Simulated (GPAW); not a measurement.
# Sharing of the dissipated power between the two leads of a Pd chain with a bridging Ti atom

A current through an atomic contact heats its two leads, not necessarily by equal amounts. The share matters to anyone who measures the temperature beside such a contact or asks which side will be damaged first. Here the contact is a model one: a monatomic Pd chain in which one Ti atom bridges one bond. The bias is 0.1 V and both leads are at 300 K.

## Heat released in each lead

We assume coherent, elastic transport. An electron then keeps its energy E while it crosses, and no heat is released in the junction itself. The electron leaves a hole in the emitter L and arrives as an excited electron in the collector R. Both relax inside their leads, within an inelastic length of the contact. With T(E) the transmission per spin, the powers are

P_L = (2/h) ∫ (μ_L − E) T(E) (f_L − f_R) dE

P_R = (2/h) ∫ (E − μ_R) T(E) (f_L − f_R) dE

Their sum is IV, since μ_L − μ_R = eV. An electron that leaves from above μ_L cools the emitter, and one that arrives below μ_R cools the collector; the integrals count both with a negative sign.

We measure E from the Fermi level and split the bias evenly, μ_L = +eV/2 and μ_R = −eV/2. Subtraction gives

P_R − P_L = (4/h) ∫ E T(E) (f_L − f_R) dE

The factor f_L − f_R is even in E, so only the odd part of T(E) contributes. A transmission that is even about the Fermi level heats both leads equally.

The next approximation is to hold T(E) at its zero-bias form and expand it to first order, T(E) = T₀ + T′E. The integrals needed are

∫ (f_L − f_R) dE = eV

∫ E² (f_L − f_R) dE = (eV)³/12 + (π²/3)(k_BΘ)² eV

With G₀ = 2e²/h, the total power is P = G₀T₀V², and the difference has two parts:

ΔP₁ = (2G₀/e²) T′ (π²/3)(k_BΘ)² eV

ΔP₃ = (2G₀/e²) T′ (eV)³/12

The first is the Peltier heat, of magnitude 2GΘ|S|V, where G = G₀T₀ and S is the thermopower. The second survives at zero temperature. The two are equal at eV = 2πk_BΘ, roughly 0.16 eV at 300 K, so neither can be dropped here.

## The numbers for the Ti-bridged chain

| quantity | symbol | value | unit | origin |
| --- | --- | --- | --- | --- |
| transmission per spin one grid step below the Fermi level | T_- | 1.222 | – | computed [1] |
| transmission at the Fermi level | T_0 | 1.181 | – | computed [1] |
| transmission one grid step above | T_+ | 1.127 | – | computed [1] |
| grid step | δ | 0.02500 | eV | computed [1] |
| bias, split evenly | V | 0.1 | V | chosen condition |
| temperature of both leads | Θ | 300 | K | chosen condition |
| level of the transmission function | level | PBE, dzp atomic-orbital basis | – | computed [1] |

[1] Computed: GPAW 26.7.0, PAW setups; Landauer transmission from Green's functions with principal layers (ASE), zero bias.

Constants: k_B = 8.6173×10⁻⁵ eV/K; G_0 = 7.7481×10⁻⁵ S.

The slope follows from the central difference over one grid step on each side:

T′ = (T₊ − T₋)/(2δ) = (1.127 − 1.222)/(2 × 0.02500 eV) = −1.90 eV⁻¹

The thermal energy is

k_BΘ = 8.6173×10⁻⁵ eV/K × 300 K = 0.02585 eV

and the total power is

P = 7.7481×10⁻⁵ S × 1.181 × (0.1 V)² = 9.15×10⁻⁷ W = 915 nW

In the two parts of the difference, T′ in eV⁻¹ times an energy cubed in eV³, divided by e², leaves V²; multiplied by siemens this gives watts.

ΔP₁ = 2 × 7.7481×10⁻⁵ × (−1.90) × (π²/3) × 0.02585² × 0.1 W = −64.7 nW

ΔP₃ = 2 × 7.7481×10⁻⁵ × (−1.90) × 0.1³/12 W = −24.5 nW

P_R − P_L = −64.7 nW − 24.5 nW = −89.2 nW

The collector's share is therefore

P_R/P = 1/2 + (P_R − P_L)/(2P) = 0.5 − 89.2/(2 × 915) = 0.451

The emitter receives the larger part, about 55 %. The transmission falls with energy, so more electrons cross in the lower half of the window than in the upper half, and they leave deeper holes behind.

Half of each difference falls to the collector. At small bias its half of the Peltier term, linear in V, outweighs its half of the Joule heat, which is quadratic. The collector is then cooled. Setting P_R = 0 without the cubic term, and taking S from the slope T′, gives an estimate for the limit of this regime:

V_cool = 2Θ|S| = (2|T′|/T₀)(π²/3)(k_BΘ)²/e = (2 × 1.90/1.181) × (π²/3) × 0.02585² V = 7.07 mV

This estimate is somewhat low. The thermopower calculated from the whole curve is larger than the one the slope gives, because T(E) falls more steeply over the thermal range than it does right at the Fermi level, and the limit rises in proportion. The chosen bias still lies far above it.

## Test of the linear expansion

The reference evaluates the same integrals numerically with the Fermi functions and the whole computed T(E), again held rigid. The part of the curve that matters is this:

transmission over the range that the bias window and its thermal edges cover (input of the reference) (computed: GPAW 26.7.0, PAW setups; Landauer transmission from Green's functions with principal layers (ASE), zero bias):

| E − E_F (eV) | T(E) |
| --- | --- |
| −0.2000 | 1.310 |
| −0.1500 | 1.307 |
| −0.1000 | 1.292 |
| −0.05000 | 1.253 |
| 0 | 1.181 |
| 0.05000 | 1.058 |
| 0.1000 | 0.8520 |
| 0.1500 | 0.6483 |
| 0.2000 | 0.1741 |

| quantity | estimate | reference | unit | estimate less reference |
| --- | --- | --- | --- | --- |
| difference of the two powers | −89.2 | −101 (a) | nW | +11.8 (+11.7 %) |
| total power | 915 | 889 (a) | nW | +26 (+2.9 %) |
| share in the collector | 0.451 | 0.443 (a) | – | +0.0080 |

(a) Full calculation, as in [1].

The estimate makes the difference between the leads about 12 % too small in magnitude. The table shows why. The mean slope between −0.05 and +0.05 eV is roughly −2.0 eV⁻¹, and between −0.1 and +0.1 eV it is about −2.2 eV⁻¹, both steeper than the value used. The weight E²(f_L − f_R) is largest between these two distances from the Fermi level, so a shortfall of this size is what the curve implies.

The total power is slightly too high because T(E) bends downwards: the mean of its values at ±0.1 eV is about 1.1, below T₀. Both errors push the estimated share towards one half, yet it moves by less than one percentage point.

## How far the result can be trusted

Estimate and reference use the same transmission, so their agreement says nothing about whether that curve is right. One weak point is the position of the levels. An error of 0.1 eV is plausible for d states in PBE, and the bias itself may shift levels in a way that a rigid T(E) omits. If the curve moved up by 0.1 eV, the slope at the Fermi level would be the one now found at −0.1 eV, about −0.54 eV⁻¹ from the table points on either side; if it moved down by as much, the one at +0.1 eV, about −4.1 eV⁻¹. In the linear estimate the departure from an even split scales as T′/T₀, so it would shrink to about one percentage point or grow to roughly fifteen. Against such shifts the sign is safer than the size, because T(E) falls throughout the tabulated range.

Another weak point is the join between the junction region and the leads. The Hamiltonian in the outermost layer of the region does not quite match that of the lead, and the misfit is not small beside the bias window of 0.1 eV. It can scatter electrons artificially and so change T(E) and its slope; this calculation does not show by how much.

Magnetic moments, which may form in this chain, would shift the curves of the two spins in opposite directions; the spin-degenerate calculation excludes this. The leads are themselves monatomic chains, with narrow bands and poor screening, so the share should not be carried over to a contact between bulk Pd electrodes. Finally, 0.1 eV exceeds the usual vibrational quanta of a metal, so in a real contact some of the power would be released at the junction.

Within the model, then, integration over the whole curve gives the emitter about 56 % of the power and the collector about 44 %; the linear estimate lies slightly closer to an even split. An experiment can look for this in a single lead by reversing the bias, which exchanges the two roles.

## A neighbouring quantity

The thermopower reflects the same fall of T(E): with the leads at different temperatures and no current flowing, a voltage appears that is set, to first order, by T′/T₀. The slope alone makes it too small here, so a measurement should be compared with the thermopower from the whole curve. That would test the curve near the Fermi level, and with it the position of the levels, without an applied bias. If the thermopower agreed while the heating at 0.1 V departed from the full integration, suspicion would fall first on level shifts under bias or on heat lost to vibrations.

Wall times in the study that this comes from, which may hold more runs than are used here (GPAW, PBE, LCAO, TiPd16, 17 atoms, k-mesh 1×1×2, basis dzp), all on 1 thread of Arm Neoverse V1, shared host:

| run | transverse mesh | wall time |
| --- | --- | --- |
| relaxation | – | 39 min |
| transmission | 1×1 | 6.5 min |
